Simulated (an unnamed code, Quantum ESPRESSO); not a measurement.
# Zr(0001), 6 layers: vacuum level and surface dipole, part 2 of 6

Aim: the work function of each face of Zr(0001), 6 layers, and how it moves with functional, pseudopotentials and boundary condition.

Quantum ESPRESSO 7.5; plane-wave DFT, PBE, GBRV ultrasoft pseudopotentials; geometry and cross-check by the unnamed code with PAW datasets.

So far. Step 2 (Geometry from the unnamed code): The relaxation lowers the energy by 12 meV an atom. Held were the atoms numbered 3 and 4; the forces quoted are those on the free ones.

## 3. Self-consistent run

One self-consistent run gives the Fermi level and the density from which pp.x builds the potential.

Level of this step: plane-wave DFT, PBE, GBRV ultrasoft pseudopotentials (Quantum ESPRESSO 7.5).

scf.in reads:

```
&control
  prefix = 'scf'
  outdir = './out'
  pseudo_dir = './pseudo'
  calculation = 'scf'
  tprnfor = .true.
/
&system
  ibrav = 0
  nat = 6
  ntyp = 1
  ecutwfc = 40
  ecutrho = 200
  occupations = 'smearing'
  smearing = 'mv'
  degauss = 0.02
/
&electrons
  conv_thr = 1e-07
  mixing_beta = 0.4
  electron_maxstep = 120
  mixing_mode = 'local-TF'
/
ATOMIC_SPECIES
  Zr  91.2240  zr_pbe_v1.uspp.F.UPF
CELL_PARAMETERS angstrom
  3.22999999998630 0.00000000000000 0.00000000000000
  1.61499999999315 2.79726205421187 0.00000000000000
  0.00000000000000 0.00000000000000 28.86347500000000
ATOMIC_POSITIONS crystal
  Zr  0.666666666667 0.666666666667 0.279628857411
  Zr  0.000000000000 -0.000000000000 0.364041483816
  Zr  0.666666666667 0.666666666667 0.455433380800
  Zr  0.000000000000 0.000000000000 0.544566619200
  Zr  0.666666666667 0.666666666667 0.635958500089
  Zr  0.000000000000 -0.000000000000 0.720371125137
K_POINTS automatic
  12 12 1 0 0 0
```

Run with:

```bash
$ OMP_NUM_THREADS=1 mpirun -n 4 pw.x -nk 4 -in scf.in > scf.out
```

What it wrote:

```text
Program PWSCF v.7.5 starts
[citation notice left out]

     Parallel version (MPI & OpenMP), running on       4 processor cores
     Number of MPI processes:                 4
     Threads/MPI process:                     1

     MPI processes distributed on     1 nodes
[...]
Current dimensions of program PWSCF are:
     Max number of different atomic species (ntypx) = 10
     Max number of k-points (npk) =  40000
     Max angular momentum in pseudopotentials (lmaxx) =  4
     Message from routine setup:
     using ibrav=0 with symmetry is DISCOURAGED, use correct ibrav instead

     K-points division:     npool     =       4
     Subspace diagonalization in iterative solution of the eigenvalue problem:
     a serial algorithm will be used

     G-vector sticks info
     --------------------
     sticks:   dense  smooth     PW     G-vecs:    dense   smooth      PW
     Sum         511     421    121                84179    60327   10539

     Using Slab Decomposition

     bravais-lattice index     =            0
     lattice parameter (alat)  =       6.1038  a.u.
     unit-cell volume          =    1759.8712 (a.u.)^3
     number of atoms/cell      =            6
     number of atomic types    =            1
     number of electrons       =        72.00
     number of Kohn-Sham states=           43
     kinetic-energy cutoff     =      40.0000  Ry
     charge density cutoff     =     200.0000  Ry
     scf convergence threshold =      1.0E-07
     mixing beta               =       0.4000
     number of iterations used =            8  local-TF  mixing
     Exchange-correlation= SLA  PW   PBE  PBE
                           (   1   4   3   4   0   0   0)

     celldm(1)=   6.103815  celldm(2)=   0.000000  celldm(3)=   0.000000
     celldm(4)=   0.000000  celldm(5)=   0.000000  celldm(6)=   0.000000

     crystal axes: (cart. coord. in units of alat)
               a(1) = (   1.000000   0.000000   0.000000 )
               a(2) = (   0.500000   0.866025   0.000000 )
               a(3) = (   0.000000   0.000000   8.936060 )

     reciprocal axes: (cart. coord. in units 2 pi/alat)
               b(1) = (  1.000000 -0.577350  0.000000 )
               b(2) = (  0.000000  1.154701  0.000000 )
               b(3) = (  0.000000  0.000000  0.111906 )

     PseudoPot. # 1 for Zr read from file:
     ./pseudo/zr_pbe_v1.uspp.F.UPF
     Pseudo is Ultrasoft + core correction, Zval = 12.0
     Generated by new atomic code, or converted to UPF format
     Using radial grid of  887 points,  6 beta functions with:
                l(1) =   0
                l(2) =   0
                l(3) =   1
                l(4) =   1
                l(5) =   2
                l(6) =   2
     Q(r) pseudized with  6 coefficients,  rinner =    1.200   1.200   1.200
                                                       1.200   1.200

     atomic species   valence    mass     pseudopotential
     Zr               12.00    91.22400     Zr( 1.00)

     12 Sym. Ops., with inversion, found ( 6 have fractional translation)

   Cartesian axes

     site n.     atom                  positions (alat units)
         1        Zr     tau(   1) = (   1.0000000   0.5773503   2.4987804  )
         2        Zr     tau(   2) = (   0.0000000   0.0000000   3.2530967  )
         3        Zr     tau(   3) = (   1.0000000   0.5773503   4.0697802  )
         4        Zr     tau(   4) = (   0.0000000   0.0000000   4.8662802  )
         5        Zr     tau(   5) = (   1.0000000   0.5773503   5.6829636  )
         6        Zr     tau(   6) = (   0.0000000   0.0000000   6.4372799  )

     number of k points=    19  Marzari-Vanderbilt smearing, width (Ry)=  0.0200
                       cart. coord. in units 2pi/alat
        k(    1) = (   0.0000000   0.0000000   0.0000000), wk =   0.0138889
        k(    2) = (   0.0000000   0.0962250   0.0000000), wk =   0.0833333
        k(    3) = (   0.0000000   0.1924501   0.0000000), wk =   0.0833333
        k(    4) = (   0.0000000   0.2886751   0.0000000), wk =   0.0833333
        k(    5) = (   0.0000000   0.3849002   0.0000000), wk =   0.0833333
        k(    6) = (   0.0000000   0.4811252   0.0000000), wk =   0.0833333
        k(    7) = (   0.0000000  -0.5773503   0.0000000), wk =   0.0416667
        k(    8) = (   0.0833333   0.1443376   0.0000000), wk =   0.0833333
        k(    9) = (   0.0833333   0.2405626   0.0000000), wk =   0.1666667
        k(   10) = (   0.0833333   0.3367877   0.0000000), wk =   0.1666667
[...]
k(   19) = (   0.3333333  -0.5773503   0.0000000), wk =   0.0277778

     Dense  grid:    84179 G-vectors     FFT dimensions: (  27,  27, 250)

     Smooth grid:    60327 G-vectors     FFT dimensions: (  27,  27, 225)

     Check: negative core charge=   -0.000001

     Initial potential from superposition of free atoms

     starting charge      71.9871, renormalised to      72.0000

     negative rho (up, down):  3.684E-01 0.000E+00
     Starting wfcs are   78 randomized atomic wfcs

     Self-consistent Calculation

     iteration #  1     ecut=    40.00 Ry     beta= 0.40
     Davidson diagonalization with overlap
     ethr =  1.00E-02,  avg # of iterations =  2.0

     negative rho (up, down):  3.675E-01 0.000E+00

     total energy              =    -594.83352565 Ry
     estimated scf accuracy    <       5.15924256 Ry

     iteration #  2     ecut=    40.00 Ry     beta= 0.40
[...]
negative rho (up, down):  3.680E-01 0.000E+00

[...]
total energy              =    -594.74993086 Ry
     estimated scf accuracy    <       1.50272557 Ry

     iteration #  3     ecut=    40.00 Ry     beta= 0.40
[...]
negative rho (up, down):  3.715E-01 0.000E+00

[...]
total energy              =    -594.76866719 Ry
     estimated scf accuracy    <       0.18089841 Ry

     iteration #  4     ecut=    40.00 Ry     beta= 0.40
[...]
negative rho (up, down):  3.739E-01 0.000E+00

[...]
total energy              =    -594.77556340 Ry
     estimated scf accuracy    <       0.25961988 Ry

     iteration #  5     ecut=    40.00 Ry     beta= 0.40
[...]
negative rho (up, down):  3.737E-01 0.000E+00

[...]
estimated scf accuracy    <       0.10974014 Ry

     iteration #  7     ecut=    40.00 Ry     beta= 0.40
[...]
negative rho (up, down):  3.748E-01 0.000E+00

[...]
total energy              =    -594.79156219 Ry
     estimated scf accuracy    <       0.04618992 Ry

     iteration #  8     ecut=    40.00 Ry     beta= 0.40
[...]
negative rho (up, down):  3.746E-01 0.000E+00

[...]
total energy              =    -594.79053136 Ry
     estimated scf accuracy    <       0.09885334 Ry

     iteration #  9     ecut=    40.00 Ry     beta= 0.40
[...]
negative rho (up, down):  3.749E-01 0.000E+00

[...]
total energy              =    -594.78312255 Ry
     estimated scf accuracy    <       0.12654443 Ry

     iteration # 10     ecut=    40.00 Ry     beta= 0.40
[...]
negative rho (up, down):  3.781E-01 0.000E+00

[...]
total energy              =    -594.78308054 Ry
     estimated scf accuracy    <       0.01873486 Ry

     iteration # 11     ecut=    40.00 Ry     beta= 0.40
[...]
negative rho (up, down):  3.765E-01 0.000E+00

[...]
total energy              =    -594.78361691 Ry
     estimated scf accuracy    <       0.04630325 Ry

     iteration # 12     ecut=    40.00 Ry     beta= 0.40
[...]
negative rho (up, down):  3.777E-01 0.000E+00

[...]
total energy              =    -594.78499316 Ry
     estimated scf accuracy    <       0.00058953 Ry

     iteration # 13     ecut=    40.00 Ry     beta= 0.40
[...]
negative rho (up, down):  3.751E-01 0.000E+00

[...]
total energy              =    -594.78492218 Ry
     estimated scf accuracy    <       0.00209955 Ry

     iteration # 14     ecut=    40.00 Ry     beta= 0.40
[...]
negative rho (up, down):  3.748E-01 0.000E+00

[...]
total energy              =    -594.78501362 Ry
     estimated scf accuracy    <       0.00006774 Ry

     iteration # 15     ecut=    40.00 Ry     beta= 0.40
[...]
negative rho (up, down):  3.746E-01 0.000E+00

[...]
total energy              =    -594.78503993 Ry
     estimated scf accuracy    <       0.00001512 Ry

     iteration # 16     ecut=    40.00 Ry     beta= 0.40
[...]
negative rho (up, down):  3.747E-01 0.000E+00

[...]
total energy              =    -594.78504137 Ry
     estimated scf accuracy    <       0.00000096 Ry

     iteration # 17     ecut=    40.00 Ry     beta= 0.40
[...]
negative rho (up, down):  3.747E-01 0.000E+00

[...]
total energy              =    -594.78504169 Ry
     estimated scf accuracy    <       0.00000076 Ry

     iteration # 18     ecut=    40.00 Ry     beta= 0.40
[...]
negative rho (up, down):  3.747E-01 0.000E+00

[...]
total energy              =    -594.78504167 Ry
     estimated scf accuracy    <       0.00000029 Ry

     iteration # 19     ecut=    40.00 Ry     beta= 0.40
[...]
negative rho (up, down):  3.747E-01 0.000E+00

[...]
End of self-consistent calculation

          k = 0.0000 0.0000 0.0000 (  7477 PWs)   bands (ev):

   -43.2477 -43.2477 -43.0539 -42.9831 -42.9040 -42.8970 -21.6191 -21.5785
   -21.3770 -21.0336 -20.8876 -20.8876 -20.8876 -20.8876 -20.7676 -20.7090
   -20.7090 -20.6457 -20.6457 -20.6454 -20.5826 -20.5826 -20.5749 -20.5749
     0.3081   0.7953   1.4693   2.1605   2.5687   2.7274   5.4951   5.6286
     6.1393   6.1438   6.4712   6.4712   6.4718   6.4718   6.5150   6.5718
     6.5718   6.6227   6.6227

          k = 0.0000 0.0962 0.0000 (  7495 PWs)   bands (ev):

   -43.2416 -43.2415 -43.0468 -42.9779 -42.8992 -42.8927 -21.6020 -21.5658
   -21.3710 -21.0510 -20.9459 -20.9288 -20.8996 -20.8996 -20.7764 -20.7495
   -20.7227 -20.6753 -20.6559 -20.6539 -20.6169 -20.6164 -20.5917 -20.5828
     0.4994   0.9813   1.6504   2.3434   2.7568   2.9097   5.3837   5.5161
     5.9458   5.9715   6.1142   6.2938   6.3335   6.5817   6.6016   6.6243
     6.6343   6.6379   6.7236

          k = 0.0000 0.1925 0.0000 (  7471 PWs)   bands (ev):

   -43.2247 -43.2246 -43.0272 -42.9637 -42.8862 -42.8810 -21.5559 -21.5327
   -21.3580 -21.1309 -21.0835 -21.0199 -20.9321 -20.9320 -20.8717 -20.8398
   -20.7592 -20.7481 -20.7232 -20.6922 -20.6841 -20.6551 -20.6164 -20.6046
     1.0338   1.4913   2.1330   2.8198   3.2495   3.3782   5.0493   5.1004
     5.4572   5.5501   5.7024   5.8982   5.9207   6.1843   6.4770   6.5449
     6.8400   6.8647   6.9262

          k = 0.0000 0.2887 0.0000 (  7477 PWs)   bands (ev):

   -43.2014 -43.2014 -42.9996 -42.9449 -42.8685 -42.8651 -21.5003 -21.4959
   -21.3567 -21.2810 -21.2456 -21.1419 -21.0203 -20.9761 -20.9760 -20.9600
   -20.8743 -20.8073 -20.8022 -20.7227 -20.7185 -20.6887 -20.6505 -20.6350
     1.7844   2.1630   2.7013   3.2934   3.7159   3.7948   4.5791   4.7640
     4.9798   5.1183   5.3404   5.5887   5.6110   6.0335   6.3337   6.4889
     6.6229   6.8738   6.9875

          k = 0.0000 0.3849 0.0000 (  7516 PWs)   bands (ev):

   -43.1781 -43.1781 -42.9703 -42.9271 -42.8509 -42.8492 -21.5007 -21.4941
   -21.4328 -21.4194 -21.3157 -21.2840 -21.1447 -21.0669 -21.0196 -21.0193
   -20.9618 -20.8538 -20.8369 -20.7611 -20.7431 -20.7344 -20.6847 -20.6659
     2.5066   2.6905   3.0133   3.3588   3.6268   3.7361   4.2656   4.5258
     4.7442   4.8274   5.1993   5.8048   5.8463   6.3454   6.4076   6.6142
     6.7179   6.7510   6.9051

          k = 0.0000 0.4811 0.0000 (  7536 PWs)   bands (ev):

   -43.1609 -43.1609 -42.9469 -42.9157 -42.8382 -42.8375 -21.5836 -21.5789
   -21.4934 -21.4754 -21.4004 -21.3336 -21.1738 -21.1150 -21.0512 -21.0507
   -20.9877 -20.8870 -20.8497 -20.7890 -20.7816 -20.7677 -20.7097 -20.6888
     2.8468   2.8615   3.0957   3.2623   3.3418   3.4963   4.0679   4.3565
     4.6465   4.7829   5.0820   5.9600   6.1698   6.5204   6.8285   6.8461
     6.9172   7.0101   7.1160

[...]
the Fermi energy is     5.7400 ev

!    total energy              =    -594.78504165 Ry
     estimated scf accuracy    <       0.00000006 Ry
     smearing contrib. (-TS)   =      -0.00187825 Ry
     internal energy E=F+TS    =    -594.78316340 Ry

     The total energy is F=E-TS. E is the sum of the following terms:
     one-electron contribution =   -4194.07671918 Ry
     hartree contribution      =    2102.56379248 Ry
     xc contribution           =    -106.47796958 Ry
     ewald contribution        =    1603.20773288 Ry

     convergence has been achieved in  19 iterations

     negative rho (up, down):  3.747E-01 0.000E+00

     Forces acting on atoms (cartesian axes, Ry/au):

     atom    1 type  1   force =     0.00000000    0.00000000    0.00115936
     atom    2 type  1   force =     0.00000000    0.00000000   -0.00107110
     atom    3 type  1   force =     0.00000000    0.00000000   -0.00123113
     atom    4 type  1   force =     0.00000000    0.00000000    0.00123113
     atom    5 type  1   force =     0.00000000    0.00000000    0.00107110
     atom    6 type  1   force =     0.00000000    0.00000000   -0.00115936

     Total force =     0.002831     Total SCF correction =     0.001009
     SCF correction compared to forces is large: reduce conv_thr to get better values

[...]
=------------------------------------------------------------------------------=
   JOB DONE.
=------------------------------------------------------------------------------=
```

Read from the output:

| Property | Result |
| --- | --- |
| free energy | -8092.4628 eV |
| Fermi energy | 5.74 eV |

The run needed 19 iterations to bring the estimated error under 1e-07 Ry; the largest force on any atom, held or free, is 0.03 eV/Å.

## 4. Potential by pp.x

plot_num = 11 writes the bare and Hartree potential. It leaves out exchange and correlation, which fade slowly, so it flattens close to the surface.

pot.in reads:

```
&inputpp
  prefix = 'scf'
  outdir = './out'
  filplot = 'pot.dat'
  plot_num = 11
/
```

Run with:

```bash
$ OMP_NUM_THREADS=1 mpirun -n 4 pp.x -in pot.in > pot.out
```

What it wrote:

```text
[banner, memory and clock lines left out]
Program POST-PROC v.7.5 starts

          URL

     ./out/scf.save/

     IMPORTANT: XC functional enforced from input :
     Exchange-correlation= PBE
                           (   1   4   3   4   0   0   0)
     Any further DFT definition will be discarded
     Please, verify this is what you really want

     Check: negative core charge=   -0.000001

     negative rho (up, down):  3.747E-01 0.000E+00

     Calling punch_plot, plot_num =  11
     Writing data to file  pot.dat
     Message from routine chdens:
     namelist plot not found or invalid, exiting
```

Read from the output:

| Property | Result |
| --- | --- |
| work function of the upper face | 4.174 eV |
| slope of the potential above | 0.001459 eV/Å |
| upper vacuum line continued to the top atoms, over the Fermi level | 4.166 eV |
| work function of the lower face | 4.174 eV |
| slope of the potential below | -9.74e-4 eV/Å |
| lower vacuum line continued to the bottom atoms, over the Fermi level | 4.169 eV |

The potential energy, planar mean oscillates, so the rows of the table below give means over windows of 2.6 Å about each position, cut where the curve ends. Its maxima inside the range that stand out by 2 % of the span (Å: eV): 9.2: -1.01, 11.8: -0.0215, 14.4: -0.404, 17.1: -0.0216, 19.6: -1.01. Its minima: 8.1: -26.8, 10.5: -26.6, 13.2: -26.6, 15.7: -26.6, 18.4: -26.6, 20.8: -26.8.

Electrostatic potential energy of an electron; zero at the Fermi level. The potential energy, planar mean by z; means over each step:

z (Å), potential energy, planar mean (eV) and a bar from the least value:
```
     1.30        4.2 ##############################
     3.90        4.2 ##############################
     6.50       -1.0 #####################
     9.10      -12.5 
    11.70      -10.5 ####
    14.30      -11.2 ##
    16.90      -10.5 ####
    19.50      -12.6 
    22.10       -4.0 ###############
    24.70        4.1 ##############################
    27.30        4.2 ##############################
```

Electrostatic potential energy in the ca plane at fractional y = 0.000, with atoms of Zr within 0.2 Å of it. With pseudopotentials it is smooth inside the atoms' cores, unlike the true potential.

Ten even steps from '0' (-125 eV) to '9' (4 eV), each cell a mean:
```
72015899999999840037999999998400379999999999
87568999999999976578999999999765789999999999
99899999988999998899999889999988999999999999
99999999888899999999999888999999999999999999
99999999988999999999999888999999999999999999
98788999999999987789999999999877899999999999
85236899999999862258999999998622589999999999
61004899999999830027999999998300279999999999
```
Columns run along c (16.0 Å, from fractional 0.34 to 0.89 of the cell; values clipped at the 3rd and 97th percentile), rows up along a (3.2 Å). Atoms in or near the plane, at fractional coordinates: Zr at (0.36, 0.00), Zr at (0.54, 0.00), Zr at (0.72, 0.00).

The vacuum is flat to 1.5 meV/Å, so its level is well defined. Inside the slab the curve depends on the local part of the pseudopotentials; only the vacuum level has a meaning of its own.

## 5. Macroscopic average

A running mean over one period damps the atomic wiggles and leaves the mean of this pseudopotential's potential.

avg.in reads:

```
1
pot.dat
1.0
449
3
4.8616889522
```

Run with:

```bash
$ OMP_NUM_THREADS=1 average.x < avg.in > avg.out
```

What it wrote:

```text
[banner, memory and clock lines left out]
Program AVERAGE v.7.5 starts

          URL

     Reading header from file  pot.dat
     Reading data from file  pot.dat
     Output written to file avg.dat

[...]
```

This step gave:

- average.x's running mean inside the slab, on the run's own zero: -5.155 eV
- mean potential by an exact Fourier window inside the slab, on the run's own zero: -5.157 eV

The potential energy (planar mean) oscillates, so the rows of the table below give means over windows of 2.54 Å about each position, cut where the curve ends. Its maxima inside the range that stand out by 2 % of the span (Å: eV): 9.3: -0.970, 11.8: 0.0170, 14.5: -0.420, 17.0: 0.0169, 19.5: -0.970. Its minima: 8.0: -26.7, 10.5: -26.6, 13.1: -26.5, 15.7: -26.5, 18.4: -26.6, 20.8: -26.7.

Electrostatic potential energy of an electron; zero at the Fermi level; window 2.5727 Å. Potential energy against z; means over each step:

| z (Å) | planar mean (eV) | running mean (eV) |
| --- | --- | --- |
| 1.27 | 4.17 | 4.17 |
| 3.81 | 4.16 | 4.13 |
| 6.35 | 0.490 | -1.53 |
| 8.89 | -12.0 | -11.7 |
| 11.43 | -10.5 | -10.7 |
| 13.97 | -11.0 | -11.1 |
| 16.51 | -10.6 | -10.7 |
| 19.05 | -11.7 | -11.6 |
| 21.59 | -9.07 | -6.81 |
| 24.13 | 4.05 | 3.83 |
| 26.67 | 4.17 | 4.17 |

Where the running mean is not flat inside, average.x's window, rounded to the grid, doesn't match the spacings there.

(Part 2 of 6 ends here.)

[Logs are printed without paths, hosts, clocks, repeated set-up lines and the standing remarks that a program may print on its own settings, such as how far it seeks lower states.]

[Hosts, paths, dates, database ids (printed as entryN), source tags and the programs' standing remarks are cut or masked in the printed files.]

[Maps of the electrostatic potential energy from the unnamed code leave out the sawtooth potential of an applied field or a dipole correction, so their vacuum need not be flat; planar profiles and work functions include it.]
